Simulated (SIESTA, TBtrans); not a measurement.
**6 layers of LiF(001) between Fe(100) leads (relaxed at zero bias, lead layers held): electron transport**

Aim: how much does the transmission of 6 layers of LiF(001) between Fe(100) leads (relaxed at zero bias, lead layers held) hang on the level of theory, and what does each level cost? The current runs along the third cell vector; the first and last atoms are layers of the leads.

Calculated with SIESTA 5.4.2 and TBtrans 5.4.2; PBE, numerical atomic orbitals (DZP), PseudoDojo norm-conserving files converted to PSML; other levels are named step by step, in the first sound run; inputs show where later runs differ.

## 1. Starting point

The cell holds 28 atoms: 16 Fe, 6 F and 6 Li. Its edges and angles: a = 2.830 Å, b = 2.830 Å, c = 35.775 Å, α = 90.0°, β = 90.0°, γ = 90.0°. Regions: left electrode layer, 6 atoms (6 Fe); scattering region, 16 atoms (4 Fe, 6 F and 6 Li); right electrode layer, 6 atoms (6 Fe). The structure's axis is c.

## 2. Relaxing the channel

The cell was put together by a script, and a conductance hangs on how the channel binds, so the channel relaxes first, in a cell of fixed length. The input lists the atoms that are held; the electrode layers are among them, since they must match the electrode run.

RELAX.fdf reads:

```
SystemLabel RELAX
NumberOfAtoms 28
NumberOfSpecies 3
%block ChemicalSpeciesLabel
  1 26 Fe
  2 9 F
  3 3 Li
%endblock ChemicalSpeciesLabel
LatticeConstant 1.0 Ang
%block LatticeVectors
  2.830000 0.000000 0.000000
  0.000000 2.830000 0.000000
  0.000000 0.000000 35.775000
%endblock LatticeVectors
AtomicCoordinatesFormat Ang
%block AtomicCoordinatesAndAtomicSpecies
  0.000000 0.000000 0.707500 1
  1.415000 1.415000 2.122500 1
  0.000000 0.000000 3.537500 1
  1.415000 1.415000 4.952500 1
  0.000000 0.000000 6.367500 1
  1.415000 1.415000 7.782500 1
  0.000000 0.000000 9.197500 1
  1.415000 1.415000 10.612500 1
  1.415000 1.415000 12.812500 2
  0.000000 0.000000 12.812500 3
  0.000000 0.000000 14.842500 2
  1.415000 1.415000 14.842500 3
  1.415000 1.415000 16.872500 2
  0.000000 0.000000 16.872500 3
  0.000000 0.000000 18.902500 2
  1.415000 1.415000 18.902500 3
  1.415000 1.415000 20.932500 2
  0.000000 0.000000 20.932500 3
  0.000000 0.000000 22.962500 2
  1.415000 1.415000 22.962500 3
  0.000000 0.000000 25.162500 1
  1.415000 1.415000 26.577500 1
  0.000000 0.000000 27.992500 1
  1.415000 1.415000 29.407500 1
  0.000000 0.000000 30.822500 1
  1.415000 1.415000 32.237500 1
  0.000000 0.000000 33.652500 1
  1.415000 1.415000 35.067500 1
%endblock AtomicCoordinatesAndAtomicSpecies
%block DM.InitSpin
  1 2.50
  2 2.50
  3 2.50
  4 2.50
  5 2.50
  6 2.50
  7 2.50
  8 2.50
  21 2.50
  22 2.50
  23 2.50
  24 2.50
  25 2.50
  26 2.50
  27 2.50
  28 2.50
%endblock DM.InitSpin
XC.Functional GGA
XC.Authors PBE
PAO.BasisSize DZP
PAO.EnergyShift 0.01 Ry
PAO.SplitNorm 0.15
Mesh.Cutoff 200 Ry
ElectronicTemperature 1200 K
Spin polarized
MaxSCFIterations 100
SCF.MustConverge false
SCF.DM.Tolerance 0.001
SCF.H.Tolerance 0.01 eV
SCF.Mixer.Method Pulay
SCF.Mixer.Weight 0.1
SCF.Mixer.History 8
WriteMullikenPop 1
PAO.Polarization.NonPerturbative true
%block kgrid.MonkhorstPack
  4 0 0 0.0
  0 4 0 0.0
  0 0 1 0.0
%endblock kgrid.MonkhorstPack
Diag.ParallelOverK true
MD.TypeOfRun Broyden
MD.Steps 14
MD.MaxForceTol 0.1 eV/Ang
MD.MaxDispl 0.15 Ang
Geometry.Must.Converge false
WriteForces true
WriteMDXmol true
%block Geometry.Constraints
  atom [1 -- 6]
  atom [23 -- 28]
%endblock Geometry.Constraints
```

The run is started by

```bash
$ OMP_NUM_THREADS=1 mpirun -n 4 siesta RELAX.fdf > relax.out
```

What it wrote:

```text
[set-up: chosen lines alone; mixer, timer, moment and ruler lines and repeats of a warning are left out throughout]
                           *  WELCOME TO SIESTA  *
reinit: Reading from file RELAX.fdf
reinit: System Label: RELAX
Semicore shell(s) with  8 electrons included in the valence for Fe
Semicore shell(s) with  2 electrons included in the valence for Li
%block PAO.Basis                 # Define Basis set
# WARNING: This information might be incomplete!
Fe                    5                    # Species label, number of l-shells
 n=3   0   1                         # n, l, Nzeta
   2.379
   1.000
 n=4   0   2                         # n, l, Nzeta
   6.575      4.796
   1.000      1.000
 n=3   1   1                         # n, l, Nzeta
   2.635
   1.000
 n=4   1   1                         # n, l, Nzeta
   6.575
   1.000
 n=3   2   2                         # n, l, Nzeta
   4.098      2.575
   1.000      1.000
F                     3                    # Species label, number of l-shells
 n=2   0   2                         # n, l, Nzeta
   3.215      2.050
   1.000      1.000
 n=2   1   2                         # n, l, Nzeta
   3.929      2.489
   1.000      1.000
 n=3   2   1                         # n, l, Nzeta
   3.929
   1.000
Li                    3                    # Species label, number of l-shells
 n=1   0   1                         # n, l, Nzeta
   2.447
   1.000
 n=2   0   2                         # n, l, Nzeta
   8.986      6.783
   1.000      1.000
 n=2   1   1                         # n, l, Nzeta
   8.986
   1.000
%endblock PAO.Basis
siesta: System type = bulk
initatomlists: Number of atoms, orbitals, and projectors:     28   418   414
redata: Spin configuration                          = collinear
redata: Mesh Cutoff                                 =   200.0000 Ry
redata: Max. number of SCF Iter                     =      100
Total number of electrons:   316.000000
siesta: k-grid: Number of k-points = 11
  [ 1 -- 6 ]
  [ 23 -- 28 ]
                        Begin Broyden opt. move =      0
Attempting to read DM from file... Failed...
InitMesh: MESH = 30 x 30 x 320 = 288000
InitMesh: Mesh cutoff (required, used) =   200.000   221.127 Ry
[...]
iscf     Eharris(eV)        E_KS(eV)     FreeEng(eV)     dDmax    Ef(eV) dHmax(eV)
   scf:    1   -59031.329400   -59547.460578   -59548.254345  0.509507 -2.343833115.213972
   scf:    2   149668.177481     8043.516657     8042.961253  1.037946 -5.035572**********
   scf:    3   -30870.288877   -57174.601794   -57175.431970  1.029756 -3.242636520.211477
   scf:    4   -59720.413936   -59672.236205   -59672.927330  0.543576 -3.327196 62.350626
   scf:    5   -59688.195589   -59736.429191   -59737.085240  0.191709 -3.398686 30.746756
   scf:    6   -59710.286158   -59747.324633   -59748.016965  0.231669 -4.003958 27.524010
   scf:    7   -59754.225151   -59766.195809   -59766.852332  0.218133 -4.346339 10.584913
   scf:    8   -59767.105660   -59768.396825   -59769.047977  0.040258 -4.494927 14.626286
   scf:    9   -59754.320557   -59765.074503   -59765.723696  0.026242 -4.511093 25.734388
   scf:   10   -59769.577341   -59769.737567   -59770.375461  0.025478 -4.627203  8.361569
   scf:   11   -59770.867634   -59770.904608   -59771.533224  0.023706 -4.757644  3.629756
   scf:   12   -59770.079569   -59770.626822   -59771.254253  0.013871 -4.718500  5.228955
[... 192 or more further cycles, with the geometry moves between them ...]
   scf:   24   -59771.514623   -59771.516493   -59772.125732  0.001634 -5.339182  0.172308
   scf:   25   -59771.516658   -59771.517097   -59772.126481  0.000832 -5.336070  0.083200
   scf:   26   -59771.516588   -59771.517070   -59772.126352  0.000533 -5.335706  0.130993
   scf:   27   -59771.516693   -59771.517116   -59772.126480  0.000670 -5.336149  0.058896
   scf:   28   -59771.517311   -59771.517286   -59772.126585  0.000392 -5.336966  0.049263
   scf:   29   -59771.517284   -59771.517299   -59772.126603  0.000061 -5.336808  0.025157
   scf:   30   -59771.517251   -59771.517282   -59772.126614  0.000098 -5.336404  0.021970
   scf:   31   -59771.516385   -59771.516987   -59772.126381  0.000319 -5.335824  0.128489
   scf:   32   -59771.517314   -59771.517291   -59772.126623  0.000356 -5.336453  0.020465
   scf:   33   -59771.517253   -59771.517276   -59772.126629  0.000131 -5.336440  0.020315
   scf:   34   -59771.517303   -59771.517298   -59772.126623  0.000073 -5.336441  0.021383
   scf:   35   -59771.517231   -59771.517268   -59772.126635  0.000078 -5.336370  0.007913
SCF Convergence by DM+H criterion
max |DM_out - DM_in|         :     0.0000778601
max |H_out - H_in|      (eV) :     0.0079134568
SCF cycle converged after 35 iterations
[...]
siesta: E_KS(eV) =           -59771.5173
[...]
Max    0.046569    constrained
[...]
outcoor: Relaxed atomic coordinates (Ang):
[...]
siesta: Final energy (eV):
siesta:  Band Struct. =  -10946.549093
siesta:       Kinetic =   28639.274663
siesta:       Hartree =  115071.415751
siesta:         Edftu =       0.000000
siesta:       Eso     =       0.000000
siesta:    Ext. field =       0.000000
siesta:         Exch. =   -8455.157647
siesta:         Corr. =    -484.852783
siesta:     Bulk bias =       0.000000
siesta:   Exch.-corr. =   -8940.010430
siesta:  Ion-electron = -260565.950935
siesta:       Ion-ion =   66023.753683
siesta:       Ekinion =       0.000000
siesta: D3 dispersion =       0.000000
siesta:         Total =  -59771.517268
siesta:         Fermi =      -5.336370
siesta: Atomic forces (eV/Ang):
siesta:      1    0.000000   -0.000000   -0.034116
siesta:      2   -0.000000    0.000000    0.042210
siesta:      3    0.000000   -0.000000   -0.012531
siesta:      4   -0.000000   -0.000000   -0.000325
siesta:      5   -0.000000   -0.000000   -0.244370
siesta:      6   -0.000000    0.000000   -0.208630
siesta:      7    0.000001   -0.000001   -0.023289
siesta:      8    0.000000    0.000001    0.045889
siesta:      9    0.000000    0.000000   -0.009945
siesta:     10   -0.000000   -0.000000   -0.008843
siesta:     11   -0.000000    0.000000    0.019171
siesta:     12    0.000000   -0.000000    0.017632
siesta:     13   -0.000000   -0.000000    0.007868
siesta:     14   -0.000000   -0.000000    0.002644
siesta:     15   -0.000000    0.000000   -0.007333
siesta:     16    0.000000   -0.000000   -0.002838
siesta:     17   -0.000000   -0.000000   -0.018669
siesta:     18   -0.000000    0.000000   -0.017973
siesta:     19   -0.000000    0.000000    0.010008
siesta:     20    0.000000   -0.000000    0.008633
siesta:     21   -0.000000    0.000001   -0.046569
siesta:     22   -0.000000    0.000000    0.025277
siesta:     23    0.000000    0.000000    0.208018
siesta:     24    0.000000   -0.000000    0.244209
siesta:     25   -0.000000   -0.000000   -0.000221
siesta:     26    0.000000   -0.000000    0.012070
siesta:     27   -0.000000    0.000000   -0.041934
siesta:     28    0.000000   -0.000000    0.034424
siesta: ----------------------------------------
siesta:    Tot   -0.000000    0.000001    0.000467
[...]
WARNING: BASIS_ENTHALPY and BASIS_HARRIS_ENTHALPY files are deprecated. They will be removed in future releases.
[...]
Mulliken Atomic Populations:
Atom #   charge [q] valence [e]      Sz [e]  Species
     1    -0.000445   16.000445    2.200572  Fe
     2     0.000550   15.999450    2.204155  Fe
     3    -0.002118   16.002118    2.188875  Fe
     4     0.001160   15.998840    2.197634  Fe
     5    -0.009384   16.009384    2.175525  Fe
     6     0.033007   15.966993    2.382559  Fe
     7    -0.190273   16.190273    2.277106  Fe
     8     0.334125   15.665875    2.982614  Fe
     9    -0.341767    7.341767    0.022661  F
    10     0.160284    2.839716   -0.045845  Li
    11    -0.398976    7.398976    0.000397  F
    12     0.420105    2.579895    0.005567  Li
    13    -0.401456    7.401456    0.000006  F
    14     0.395202    2.604798    0.000957  Li
    15    -0.401459    7.401459    0.000006  F
    16     0.395201    2.604799    0.000957  Li
    17    -0.398975    7.398975    0.000398  F
    18     0.420107    2.579893    0.005565  Li
    19    -0.341751    7.341751    0.022667  F
    20     0.160385    2.839615   -0.045835  Li
    21     0.334259   15.665741    2.982783  Fe
    22    -0.190517   16.190517    2.276067  Fe
    23     0.032976   15.967024    2.382297  Fe
    24    -0.009358   16.009358    2.175028  Fe
    25     0.001282   15.998718    2.197305  Fe
    26    -0.002072   16.002072    2.189804  Fe
    27     0.000420   15.999580    2.204213  Fe
    28    -0.000513   16.000513    2.200654  Fe
-------------------------------------------
 Total     0.000000               37.184693
[...]
Job completed
Job completed
```

Wall time 11 min (4 MPI ranks of Arm Neoverse V2, shared host); peak memory 1.2 GiB.

The steps of the relaxation:

| step | energy less that of the first step (eV) |
| --- | --- |
| 1 | 0.0000 |
| 2 | -0.0385 |
| 3 | -0.0654 |
| 4 | -0.0677 |
| 5 | -0.0685 |

The atoms that moved most (Å):

| atom | dx | dy | dz | length |
| --- | --- | --- | --- | --- |
| Fe21 | 0.000 | 0.000 | 0.060 | 0.060 |
| Fe8 | 0.000 | 0.000 | -0.060 | 0.060 |
| F9 | 0.000 | 0.000 | 0.033 | 0.033 |
| F19 | 0.000 | 0.000 | -0.033 | 0.033 |
| Fe22 | 0.000 | 0.000 | -0.022 | 0.022 |
| Fe7 | 0.000 | 0.000 | 0.022 | 0.022 |
| Li10 | 0.000 | 0.000 | -0.017 | 0.017 |
| Li20 | 0.000 | 0.000 | 0.017 | 0.017 |

The relaxed structure:

```xyz
28
Lattice="2.8300 0.0000 0.0000 0.0000 2.8300 0.0000 0.0000 0.0000 35.7750" Properties=species:S:1:pos:R:3 pbc="T T T"
Fe    0.0000    0.0000    0.7075
Fe    1.4150    1.4150    2.1225
Fe    0.0000    0.0000    3.5375
Fe    1.4150    1.4150    4.9525
Fe    0.0000    0.0000    6.3675
Fe    1.4150    1.4150    7.7825
Fe    0.0000    0.0000    9.2197
Fe    1.4150    1.4150   10.5522
F     1.4150    1.4150   12.8453
Li    0.0000    0.0000   12.7955
F     0.0000    0.0000   14.8468
Li    1.4150    1.4150   14.8556
F     1.4150    1.4150   16.8739
Li    0.0000    0.0000   16.8724
F     0.0000    0.0000   18.9012
Li    1.4150    1.4150   18.9025
F     1.4150    1.4150   20.9283
Li    0.0000    0.0000   20.9193
F     0.0000    0.0000   22.9298
Li    1.4150    1.4150   22.9795
Fe    0.0000    0.0000   25.2228
Fe    1.4150    1.4150   26.5550
Fe    0.0000    0.0000   27.9925
Fe    1.4150    1.4150   29.4075
Fe    0.0000    0.0000   30.8225
Fe    1.4150    1.4150   32.2375
Fe    0.0000    0.0000   33.6525
Fe    1.4150    1.4150   35.0675
```

Numbers from this step:

| Property | Result |
| --- | --- |
| free energy | -59772.1266 eV |
| Fermi energy | -5.336 eV |
| orbitals | 418 |
| largest force component on a free atom | 0.04657 eV/Å |
| geometry steps | 6 |

Mulliken moment by element, in μB:

| element | atoms | mean | spread (r.m.s.) | least | largest |
| --- | --- | --- | --- | --- | --- |
| Fe | 16 | 2.33 | 0.26 | 2.17 | 2.98 |
| F | 6 | 0.01 | 0.01 | 0.00 | 0.02 |
| Li | 6 | -0.01 | 0.02 | -0.05 | 0.01 |

The atoms farthest from the mean of their element:

| atom | x, y, z (Å) | Mulliken moment (μB) |
| --- | --- | --- |
| Fe21 | 0.00, 0.00, 25.22 | 2.98 |
| Fe8 | 1.42, 1.42, 10.55 | 2.98 |
| Fe24 | 1.42, 1.42, 29.41 | 2.17 |
| Fe5 | 0.00, 0.00, 6.37 | 2.17 |
| Fe3 | 0.00, 0.00, 3.54 | 2.19 |
| Fe26 | 1.42, 1.42, 32.24 | 2.19 |
| Fe25 | 0.00, 0.00, 30.82 | 2.20 |
| Fe4 | 1.42, 1.42, 4.95 | 2.20 |

The path lists 5 of the run's 6 geometries; the energy of the last one is missing from the table. From the first geometry to the last the energy changes by -0.0738 eV.

[end of part 1 of 5]

[Logs are printed without paths, hosts, clocks, repeated set-up lines and the standing remarks that a program may print on its own settings, such as how far it seeks lower states.]

[Hosts, paths, dates, database ids (printed as entryN), source tags and the programs' standing remarks are cut or masked in the printed files.]

[The hand estimate by Mott's formula is printed only where it lies within 25 % of the full integral.]
